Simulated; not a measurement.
# Ta(110) / 5.0 Å vacuum / Ta(110): how fine must the k-mesh be?

Aim: the cost and the error of coarse meshes across the current in Ta(110) / 5.0 Å vacuum / Ta(110).

Calculated with an electronic-structure code; plane-wave DFT, PBE, PAW files; density and current solved under bias between two reservoirs (Landauer), atoms on ideal sites.

**1. Starting point**

The cell holds 22 atoms: 22 Ta. Its edges and angles: a = 2.860 Å, b = 2.860 Å, c = 65.705 Å, α = 90.0°, β = 90.0°, γ = 109.5°. It derives from Ta. Regions: left lead, 11 atoms (11 Ta); right lead, 11 atoms (11 Ta). Vacuum lies along c.

**2. Transmission mesh of span 12 Å**

This rung takes 4×4 points for the density and 6×6 for the transmission; the ladder names a rung by the width, 12 Å, that the transmission's count times the spacing of lattice rows has to reach. The coarsest rung comes first, to see how wrong a quick look can be.

File input.yaml:

```yaml
crystal:
  lattice:
    - [1.65128, -2.3352625713, 0.0]
    - [1.65128, 2.3352625713, 0.0]
    - [0.0, 0.0, 65.7052514255]
  atoms:
    - { symbol: Ta, position: [0.0, 0.0, 0.1065363856] }
    - { symbol: Ta, position: [0.5, 0.5, 0.1420778761] }
    - { symbol: Ta, position: [0.0, 0.0, 0.1776193666] }
    - { symbol: Ta, position: [0.5, 0.5, 0.2131608572] }
    - { symbol: Ta, position: [0.0, 0.0, 0.2487023477] }
    - { symbol: Ta, position: [0.5, 0.5, 0.2842438382] }
    - { symbol: Ta, position: [0.0, 0.0, 0.3197853287] }
    - { symbol: Ta, position: [0.5, 0.5, 0.3553268193] }
    - { symbol: Ta, position: [0.0, 0.0, 0.3908683098] }
    - { symbol: Ta, position: [0.5, 0.5, 0.4264098003] }
    - { symbol: Ta, position: [0.0, 0.0, 0.4619512909] }
    - { symbol: Ta, position: [0.0, 0.0, 0.5380487091] }
    - { symbol: Ta, position: [0.5, 0.5, 0.5735901997] }
    - { symbol: Ta, position: [0.0, 0.0, 0.6091316902] }
    - { symbol: Ta, position: [0.5, 0.5, 0.6446731807] }
    - { symbol: Ta, position: [0.0, 0.0, 0.6802146713] }
    - { symbol: Ta, position: [0.5, 0.5, 0.7157561618] }
    - { symbol: Ta, position: [0.0, 0.0, 0.7512976523] }
    - { symbol: Ta, position: [0.5, 0.5, 0.7868391428] }
    - { symbol: Ta, position: [0.0, 0.0, 0.8223806334] }
    - { symbol: Ta, position: [0.5, 0.5, 0.8579221239] }
    - { symbol: Ta, position: [0.0, 0.0, 0.8934636144] }
kpoints:
  mp_grid: { grid: [4, 4, 1] }
hamiltonian:
  xc: pbe
scf:
  occupations: { method: fermi_dirac, width: 0.1 }
  max_iter: 80
output:
  current_voltage:
    leads: [[4, 6], [15, 17]]
    bias: [0.5]
    kmesh: [6, 6]
    de: 0.036
    electrode_ends: [10, 11]
  write_potential: true
  write_density: true
  volumetric_format: npy
```

Command:

```
$ dft run input.yaml --threads 4 --pin off --max-ram 15360MiB --backend cpu --events-out ev --progress --plain --runs-dir out
```

Numbers of over 12 decimals in the logs are rounded to 6 here.

The log of the run:

```text
Engine: dft, x86_64-unknown-linux-gnu
Pseudopotentials: kind: paw
Pseudopotential: Ta, paw, valence charge 13, recommended cutoff 420 eV (normal), Ta.paw
Functional definition: PBE
  parameter kappa = 0.804
  parameter beta = 0.066725
  exchange = pbe_x(kappa = kappa, mu = beta*pi^2/3)
  correlation = pbe_c(beta = beta)
Crystal: 22 atoms, lattice volume = 506.742 Å³
Basis set: ecut = 420 eV, 9953 PW (Γ)
Bands: 172, of which v1, the nominal top of the filled ones, is band 143 counted from 1 (142 counted from 0)
Symmetry: 8 space group operations
Space group: Cmmm (ITA 65), of the structure as read, at distance tolerance 8.0e-5 Å
k-points: 7 of 16
Non-local potential: Ta, projectors of the file, l = 0: 3, l = 1: 2, l = 2: 2, l = 3: 1
PAW form: soft (Blöchl's): semilocal exchange-correlation on the pseudo side does not see the compensation charge
PAW one-centre angular grid: Ta, 590 points (default); XC on 64 Gauss nodes
Initial density: superposition of atomic densities (neutral atoms: chi_scale 0, normalization atom), corrected by the library's trained network
Initial wavefunctions: pseudopotential atomic-orbital guess
Functional: x = pbe(κ = 0.804, μ = 0.219515), c = pbe(β = 0.066725)
SCF iter   1: F=—  HF=-218506.611657 eV  |F-HF|=—  |Δ(HF+E_count)|=         —  Δρ=1.50e-2  dr2=1.21e2  ethr=1.77e-3  ⟨swp⟩=10.1  Hψ=6169  notcnv=0  defer=3
preconditioner: auto → LDOS  [metal: Δε(μ)=0.035 eV  Ē_g=4.062 eV  σ=0.100 eV  W_gap=0.09  n_scr=118 (ndim 8)  ℏωp=17.3 eV  f_vac=0.177  D(μ)=17.00/eV (n_scr^D=118)  β→1.0]
SCF iter   2: F=—  HF=-218505.915818 eV  |F-HF|=—  |Δ(HF+E_count)|=   6.96e-1  Δρ=6.28e-3  dr2=1.79e1  ethr=1.77e-3  ⟨swp⟩=4.0  Hψ=1565  notcnv=0  defer=16
SCF iter   3: F=—  HF=-218505.838454 eV  |F-HF|=—  |Δ(HF+E_count)|=   7.74e-2  Δρ=1.52e-3  dr2=6.08e-1  ethr=1.77e-3  ⟨swp⟩=1.3  Hψ=1209  notcnv=0  defer=16
SCF iter   4: F=—  HF=-218505.835462 eV  |F-HF|=—  |Δ(HF+E_count)|=   2.99e-3  Δρ=2.93e-4  dr2=1.14e-2  ethr=2.12e-4  ⟨swp⟩=1.1  Hψ=1203  notcnv=0  defer=19
SCF iter   5: F=—  HF=-218505.835005 eV  |F-HF|=—  |Δ(HF+E_count)|=   4.57e-4  Δρ=8.81e-5  dr2=1.85e-3  ethr=3.98e-6  ⟨swp⟩=2.0  Hψ=1468  notcnv=0  defer=19
SCF iter   6: F=—  HF=-218505.835011 eV  |F-HF|=—  |Δ(HF+E_count)|=   5.31e-6  Δρ=2.51e-5  dr2=1.02e-4  ethr=6.48e-7  ⟨swp⟩=1.9  Hψ=1309  notcnv=0  defer=19
SCF iter   7: F=—  HF=-218505.835028 eV  |F-HF|=—  |Δ(HF+E_count)|=   1.72e-5  Δρ=7.96e-6  dr2=2.16e-6  ethr=3.56e-8  ⟨swp⟩=2.3  Hψ=1430  notcnv=0  defer=19
SCF iter   8: F=—  HF=-218505.834525 eV  |F-HF|=—  |Δ(HF+E_count)|=   5.03e-4  Δρ=2.74e-6  dr2=6.58e-7  ethr=7.57e-10  ⟨swp⟩=2.7  Hψ=1710  notcnv=0  defer=19
SCF iter   9: F=-218505.834525 eV  HF=-218505.834525 eV  |F-HF|=8.38e-9  |Δ(HF+E_count)|=   1.51e-8  Δρ=6.65e-7  dr2=1.06e-8  ethr=3.50e-11  ⟨swp⟩=15.6  Hψ=4108  notcnv=0
SCF 1 converged in 9 iterations: F = -218505.834525 eV  dr2 = 1.06e-8
  greatest PAW one-centre occupation: 0.999 electrons in one spin orbital (limit 2), on the Ta atom at site 18 (counted from 0), in its partial waves of l = 0
bias +0 V, iteration  1: dr2 4.15e-1 eV, mean Fermi level 13.6594 eV
bias +0 V, iteration  2: dr2 5.12e-3 eV, mean Fermi level 13.6590 eV
bias +0 V, iteration  3: dr2 3.37e-4 eV, mean Fermi level 13.6592 eV
bias +0 V, iteration  4: dr2 1.75e-5 eV, mean Fermi level 13.6596 eV
bias +0 V, iteration  5: dr2 1.26e-6 eV, mean Fermi level 13.6597 eV
bias +0 V, iteration  6: dr2 1.06e-7 eV, mean Fermi level 13.6597 eV
bias +0 V, iteration  7: dr2 1.24e-8 eV, mean Fermi level 13.6597 eV
bias +0.5 V, iteration  1: dr2 5.81e2 eV, mean Fermi level 13.7027 eV
bias +0.5 V, iteration  2: dr2 5.10e1 eV, mean Fermi level 13.6624 eV
bias +0.5 V, iteration  3: dr2 1.12e1 eV, mean Fermi level 13.6615 eV
bias +0.5 V, iteration  4: dr2 1.02e-1 eV, mean Fermi level 13.6598 eV
bias +0.5 V, iteration  5: dr2 2.42e-2 eV, mean Fermi level 13.6594 eV
bias +0.5 V, iteration  6: dr2 4.65e-3 eV, mean Fermi level 13.6593 eV
bias +0.5 V, iteration  7: dr2 1.35e-3 eV, mean Fermi level 13.6593 eV
bias +0.5 V, iteration  8: dr2 1.10e-4 eV, mean Fermi level 13.6593 eV
bias +0.5 V, iteration  9: dr2 2.29e-5 eV, mean Fermi level 13.6593 eV
bias +0.5 V, iteration 10: dr2 4.49e-6 eV, mean Fermi level 13.6593 eV
bias +0.5 V, iteration 11: dr2 9.82e-7 eV, mean Fermi level 13.6593 eV
bias +0.5 V, iteration 12: dr2 2.35e-7 eV, mean Fermi level 13.6593 eV
bias +0.5 V, iteration 13: dr2 1.73e-8 eV, mean Fermi level 13.6593 eV
transmission: 57 of 533 steps passed
transmission: 107 of 533 steps passed
[...]
transmission: 533 of 533 steps passed
WARN: The output density's exchange-correlation potential varies sharply where the density is thin. Do not read a vacuum level from v_tot or v_xc, or from such a field of the output density. On a cell that repeats whose density bears no net charge and no dipole along the vacuum's axis use v_es (v_loc + v_h of the components); under efield.dipole_correction with no amplitude use v_es + v_field, which holds any externa [...]
SCF converged after 9 iterations
Free energy (F): -218505.834525 eV
Harris-Foulkes:  -218505.834525 eV  (|F-HF|=8.38e-9)
Internal energy: -218504.976753 eV  (E = F + TS)
E sigma→0 (E₀):  -218505.405639 eV
Entropy (-TS):   -0.857773 eV (-38.990 meV/atom)
Fermi energy:    13.651441 eV
--- Per-component energies (eV) ---
  E_band       = -3715.232670
  E_kinetic    = 8041.467888
  E_local      = -287144.900350  (includes V_loc(G=0)·N_el)
  E_nonlocal   = 325.737772
  E_hartree    = 141013.623600
  E_xc         = -4799.706973
  E_vxc        = -4480.419200  (∫ρ·V_xc dr)
  E_paw        = -184725.259488  (= ΣΔE_a)
  E_vpaw       = -2484.360696  (= ΣTr[D̂ρ^β])
  E_aug_tail   = 0.003431  (compensation charges beyond the density's cutoff)
  E_ewald      = 108784.057368
  E_smearing   = -0.857773  (= −TS)
  E_closure    = 0.000000  (closes the sum)
  Σ components = -218505.834525   (vs F -218505.834525, Δ=0.00e0)
--- Band table (eV; the first three rows and the last of 7) ---
  k-point 0: bands = [... 139 lower, 14.0256, 14.1393, 14.1412, 14.1695, 14.1696, 14.2104, 14.2978, 14.3012, ... 25 higher]
  k-point 1: bands = [... 139 lower, 13.2251, 13.2289, 13.2665, 13.2754, 13.2953, 13.2957, 13.3853, 13.4370, ... 25 higher]
  k-point 2: bands = [... 139 lower, 13.6419, 13.8414, 13.8628, 14.1386, 14.1974, 14.4462, 14.4673, 14.6631, ... 25 higher]
  k-point 6: bands = [... 139 lower, 14.7941, 14.8119, 14.8173, 15.3280, 15.3773, 15.3919, 15.4252, 15.6289, ... 25 higher]
--- Current–voltage curve ---
  leads      : [4, 6] from 7.00 to 30.35 and [15, 17] from 35.35 to 58.71 Å, reservoirs outside 21.86 and 43.84
  electrodes : end at 30.35 and 35.35 Å
  density    : 271 bands, filled at a thermal energy of 1.000e-1 eV; current at 300 K
  bias (V)   current (A)   every other point   every other energy   edges, levels   drop (V)   electrons moved   misfit (meV)   iterations
        +0      0.0000e0            0.0000e0             0.0000e0        0.0000e0     +0.000            0.00e0          115.7   7
      +0.5     9.3515e-6           5.2338e-6            9.3358e-6       1.5871e-7     +0.466           6.26e-3          122.1   13
  At 0 V the conductance is 3.8753e-5 S, 5.0248e14 S/m².
```

The job ended after 100 s (4 threads of Intel Xeon 6975P-C (Granite Rapids), shared host; peak memory 3.7 GiB).

The run finished; it serves as a test, and its numbers are not taken as the result.

**3. Transmission mesh of span 25 Å**

This rung takes 7×7 points for the density and 10×10 for the transmission; the ladder names a rung by the width, 25 Å, that the transmission's count times the spacing of lattice rows has to reach.

Changes to input.yaml since step 2:

```diff
@@ -29,3 +29,3 @@
 kpoints:
-  mp_grid: { grid: [4, 4, 1] }
+  mp_grid: { grid: [7, 7, 1] }
 hamiltonian:
@@ -39,3 +39,3 @@
     bias: [0.5]
-    kmesh: [6, 6]
+    kmesh: [10, 10]
     de: 0.036
```

The log of the run:

```text
[...]
Crystal: 22 atoms, lattice volume = 506.742 Å³
Basis set: ecut = 420 eV, 9953 PW (Γ)
Bands: 172, of which v1, the nominal top of the filled ones, is band 143 counted from 1 (142 counted from 0)
Symmetry: 8 space group operations
[...]
k-points: 16 of 49
[...]
SCF iter   1: F=—  HF=-218506.471513 eV  |F-HF|=—  |Δ(HF+E_count)|=         —  Δρ=1.58e-2  dr2=1.44e2  ethr=1.77e-3  ⟨swp⟩=8.1  Hψ=12711  notcnv=0  defer=23
[...]
SCF iter   8: F=-218505.684933 eV  HF=-218505.684933 eV  |F-HF|=8.85e-9  |Δ(HF+E_count)|=   2.67e-8  Δρ=1.72e-6  dr2=3.40e-8  ethr=3.50e-11  ⟨swp⟩=14.9  Hψ=9404  notcnv=0
SCF 1 converged in 8 iterations: F = -218505.684933 eV  dr2 = 3.40e-8
[...]
bias +0 V, iteration  1: dr2 2.91e-1 eV, mean Fermi level 13.6526 eV
bias +0 V, iteration  2: dr2 9.29e-4 eV, mean Fermi level 13.6531 eV
bias +0 V, iteration  3: dr2 2.14e-4 eV, mean Fermi level 13.6532 eV
bias +0 V, iteration  4: dr2 9.57e-6 eV, mean Fermi level 13.6534 eV
bias +0 V, iteration  5: dr2 5.74e-7 eV, mean Fermi level 13.6535 eV
bias +0 V, iteration  6: dr2 5.64e-8 eV, mean Fermi level 13.6536 eV
bias +0.5 V, iteration  1: dr2 7.11e2 eV, mean Fermi level 13.6894 eV
bias +0.5 V, iteration  2: dr2 5.61e1 eV, mean Fermi level 13.6564 eV
bias +0.5 V, iteration  3: dr2 1.83e0 eV, mean Fermi level 13.6533 eV
bias +0.5 V, iteration  4: dr2 3.82e-2 eV, mean Fermi level 13.6519 eV
bias +0.5 V, iteration  5: dr2 7.27e-4 eV, mean Fermi level 13.6519 eV
bias +0.5 V, iteration  6: dr2 8.42e-5 eV, mean Fermi level 13.6517 eV
bias +0.5 V, iteration  7: dr2 3.41e-5 eV, mean Fermi level 13.6517 eV
bias +0.5 V, iteration  8: dr2 5.94e-6 eV, mean Fermi level 13.6517 eV
bias +0.5 V, iteration  9: dr2 4.49e-7 eV, mean Fermi level 13.6517 eV
bias +0.5 V, iteration 10: dr2 1.71e-8 eV, mean Fermi level 13.6517 eV
transmission: 139 of 1271 steps passed
transmission: 262 of 1271 steps passed
[...]
transmission: 1271 of 1271 steps passed
[...]
SCF converged after 8 iterations
Free energy (F): -218505.684933 eV
[...]
Internal energy: -218504.804842 eV  (E = F + TS)
E sigma→0 (E₀):  -218505.244888 eV
Entropy (-TS):   -0.880091 eV (-40.004 meV/atom)
Fermi energy:    13.646214 eV
[...]
--- Band table (eV; the first three rows and the last of 16) ---
  k-point 0: bands = [... 139 lower, 14.0466, 14.1765, 14.1775, 14.1978, 14.1979, 14.2315, 14.3229, 14.3268, ... 25 higher]
  k-point 1: bands = [... 139 lower, 13.6881, 13.6885, 13.8007, 13.8665, 13.8775, 13.9291, 13.9344, 13.9464, ... 25 higher]
  k-point 2: bands = [... 139 lower, 13.2348, 13.2497, 13.2687, 13.2843, 13.3072, 13.3168, 13.3487, 13.3793, ... 25 higher]
  k-point 15: bands = [... 139 lower, 14.3861, 14.8871, 14.8925, 14.9067, 15.1038, 15.1080, 15.2521, 15.5992, ... 25 higher]
--- Current–voltage curve ---
[...]
electrodes : end at 30.35 and 35.35 Å
  density    : 270 bands, filled at a thermal energy of 1.000e-1 eV; current at 300 K
[...]
At 0 V the conductance is 1.9407e-5 S, 2.5163e14 S/m².
```

Run time: 3.3 min. Hardware: 4 threads; peak memory 4.6 GiB.

The run finished; it serves as a test, and its numbers are not taken as the result.

**4. Transmission mesh of span 50 Å**

This rung takes 7×7 points for the density and 20×20 for the transmission; the ladder names a rung by the width, 50 Å, that the transmission's count times the spacing of lattice rows has to reach.

Changes to input.yaml since step 3:

```diff
@@ -39,3 +39,3 @@
     bias: [0.5]
-    kmesh: [10, 10]
+    kmesh: [20, 20]
     de: 0.036
```

The log of the run:

```text
[...]
Crystal: 22 atoms, lattice volume = 506.742 Å³
Basis set: ecut = 420 eV, 9953 PW (Γ)
Bands: 172, of which v1, the nominal top of the filled ones, is band 143 counted from 1 (142 counted from 0)
Symmetry: 8 space group operations
[...]
k-points: 16 of 49
[...]
SCF iter   1: F=—  HF=-218506.471513 eV  |F-HF|=—  |Δ(HF+E_count)|=         —  Δρ=1.58e-2  dr2=1.44e2  ethr=1.77e-3  ⟨swp⟩=8.1  Hψ=12711  notcnv=0  defer=23
[...]
SCF iter   8: F=-218505.684933 eV  HF=-218505.684933 eV  |F-HF|=8.85e-9  |Δ(HF+E_count)|=   2.67e-8  Δρ=1.72e-6  dr2=3.40e-8  ethr=3.50e-11  ⟨swp⟩=14.9  Hψ=9404  notcnv=0
SCF 1 converged in 8 iterations: F = -218505.684933 eV  dr2 = 3.40e-8
[...]
bias +0 V, iteration  1: dr2 2.91e-1 eV, mean Fermi level 13.6526 eV
bias +0 V, iteration  2: dr2 9.29e-4 eV, mean Fermi level 13.6531 eV
bias +0 V, iteration  3: dr2 2.14e-4 eV, mean Fermi level 13.6532 eV
bias +0 V, iteration  4: dr2 9.57e-6 eV, mean Fermi level 13.6534 eV
bias +0 V, iteration  5: dr2 5.74e-7 eV, mean Fermi level 13.6535 eV
bias +0 V, iteration  6: dr2 5.64e-8 eV, mean Fermi level 13.6536 eV
bias +0.5 V, iteration  1: dr2 7.11e2 eV, mean Fermi level 13.6894 eV
bias +0.5 V, iteration  2: dr2 5.61e1 eV, mean Fermi level 13.6564 eV
bias +0.5 V, iteration  3: dr2 1.83e0 eV, mean Fermi level 13.6533 eV
bias +0.5 V, iteration  4: dr2 3.82e-2 eV, mean Fermi level 13.6519 eV
bias +0.5 V, iteration  5: dr2 7.27e-4 eV, mean Fermi level 13.6519 eV
bias +0.5 V, iteration  6: dr2 8.42e-5 eV, mean Fermi level 13.6517 eV
bias +0.5 V, iteration  7: dr2 3.41e-5 eV, mean Fermi level 13.6517 eV
bias +0.5 V, iteration  8: dr2 5.94e-6 eV, mean Fermi level 13.6517 eV
bias +0.5 V, iteration  9: dr2 4.49e-7 eV, mean Fermi level 13.6517 eV
bias +0.5 V, iteration 10: dr2 1.71e-8 eV, mean Fermi level 13.6517 eV
transmission: 467 of 4551 steps passed
transmission: 918 of 4551 steps passed
[...]
transmission: 4551 of 4551 steps passed
[...]
SCF converged after 8 iterations
Free energy (F): -218505.684933 eV
[...]
Internal energy: -218504.804842 eV  (E = F + TS)
E sigma→0 (E₀):  -218505.244888 eV
Entropy (-TS):   -0.880091 eV (-40.004 meV/atom)
Fermi energy:    13.646214 eV
[...]
--- Band table (eV; the first three rows and the last of 16) ---
  k-point 0: bands = [... 139 lower, 14.0466, 14.1765, 14.1775, 14.1978, 14.1979, 14.2315, 14.3229, 14.3268, ... 25 higher]
  k-point 1: bands = [... 139 lower, 13.6881, 13.6885, 13.8007, 13.8665, 13.8775, 13.9291, 13.9344, 13.9464, ... 25 higher]
  k-point 2: bands = [... 139 lower, 13.2348, 13.2497, 13.2687, 13.2843, 13.3072, 13.3168, 13.3487, 13.3793, ... 25 higher]
  k-point 15: bands = [... 139 lower, 14.3861, 14.8871, 14.8925, 14.9067, 15.1038, 15.1080, 15.2521, 15.5992, ... 25 higher]
--- Current–voltage curve ---
[...]
electrodes : end at 30.35 and 35.35 Å
  density    : 270 bands, filled at a thermal energy of 1.000e-1 eV; current at 300 K
[...]
At 0 V the conductance is 2.2568e-5 S, 2.9262e14 S/m².
```

It took 6.5 min on 4 threads; peak memory 4.6 GiB.

Numbers from this step:

```
free energy                               : -218505.6849 eV
energy at zero smearing                   : -218505.2449 eV
Fermi energy                              : 13.65 eV
conductance at 0 V                        : 2.93e14 S/m²
conductance at 0 V per cell               : 0.2913 G₀
current at 0.5 V                          : 7.87e-6 A
voltage drop at 0.5 V                     : 0.4235 V
cell area                                 : 7.712 Å²
I/V at the lowest positive bias, per cell : 0.2031 G₀
```

Cell area 7.712 Å². Current through one cell, I against bias:

```tsv
bias (V)	current through one cell, I (μA)
0.000	0
0.500	7.87
```

Curves for up to five of the biases; the window between the two Fermi levels is ±V/2. Table of transmission per spin, zone mean by energy, zero at the mean Fermi level; read off at these points:

```tsv
energy (eV)	0 V	0.5 V
-0.540	-	0.192
-0.504	-	0.192
-0.432	-	0.209
-0.396	-	0.227
-0.324	-	0.225
-0.288	0.337	0.226
-0.252	0.358	0.201
-0.216	0.348	0.183
-0.180	0.357	0.179
-0.144	0.338	0.194
-0.072	0.315	0.208
-0.036	0.297	0.219
0.000	0.286	0.233
0.036	0.284	0.229
0.072	0.290	0.221
0.108	0.297	0.206
0.144	0.296	0.208
0.180	0.291	0.199
0.216	0.283	0.193
0.288	0.268	0.147
0.324	-	0.120
0.396	-	0.116
0.432	-	0.111
0.504	-	0.106
0.540	-	0.104
```

Open channels of the leads at 0 V, zone mean against energy, zero at the Fermi level:

```tsv
energy (eV)	channels left	channels right
-0.288	2.06	2.06
-0.252	2.07	2.07
-0.216	2.05	2.05
-0.180	2.00	2.00
-0.144	1.97	1.97
-0.108	1.95	1.95
-0.072	1.90	1.90
-0.036	1.83	1.83
0.000	1.72	1.72
0.036	1.64	1.64
0.072	1.60	1.60
0.108	1.59	1.59
0.144	1.53	1.53
0.180	1.55	1.55
0.216	1.54	1.54
0.252	1.54	1.54
0.288	1.46	1.46
```

Hartree potential energy less that at 0 V, planar mean, 0.5 V against z:

z (Å), Hartree potential energy less that at 0 V, planar mean, 0.5 V (eV) and a bar from the least value:
```
      0.0     -0.002 ###############
      2.5      0.127 #######################
      5.0      0.241 ##############################
      7.5      0.248 ##############################
     10.0      0.249 ##############################
     12.5      0.248 ##############################
     15.0      0.239 #############################
     17.5      0.226 #############################
     20.0      0.210 ############################
     22.5      0.201 ###########################
     25.0      0.205 ###########################
     27.5      0.207 ############################
     30.0      0.198 ###########################
     32.5      0.033 #################
     35.0     -0.151 ######
     37.5     -0.196 ####
     40.0     -0.228 ##
     42.5     -0.212 ###
     45.0     -0.225 ##
     47.5     -0.234 #
     50.0     -0.242 #
     52.5     -0.250 
     55.0     -0.252 
     57.5     -0.251 
     60.0     -0.256 
     62.5     -0.167 #####
     65.0     -0.039 #############
```

The biased cycles converged, and the potential of a lead differs from one period to the next by at most 66 meV, more than the few hundredths of an eV wanted.

(Part 1 of 2 ends here.)

[Logs are printed without paths, hosts, clocks, repeated set-up lines and the standing remarks that a program may print on its own settings, such as how far it seeks lower states.]

[Hosts, paths, dates, database ids (printed as entryN), source tags and the programs' standing remarks are cut or masked in the printed files.]
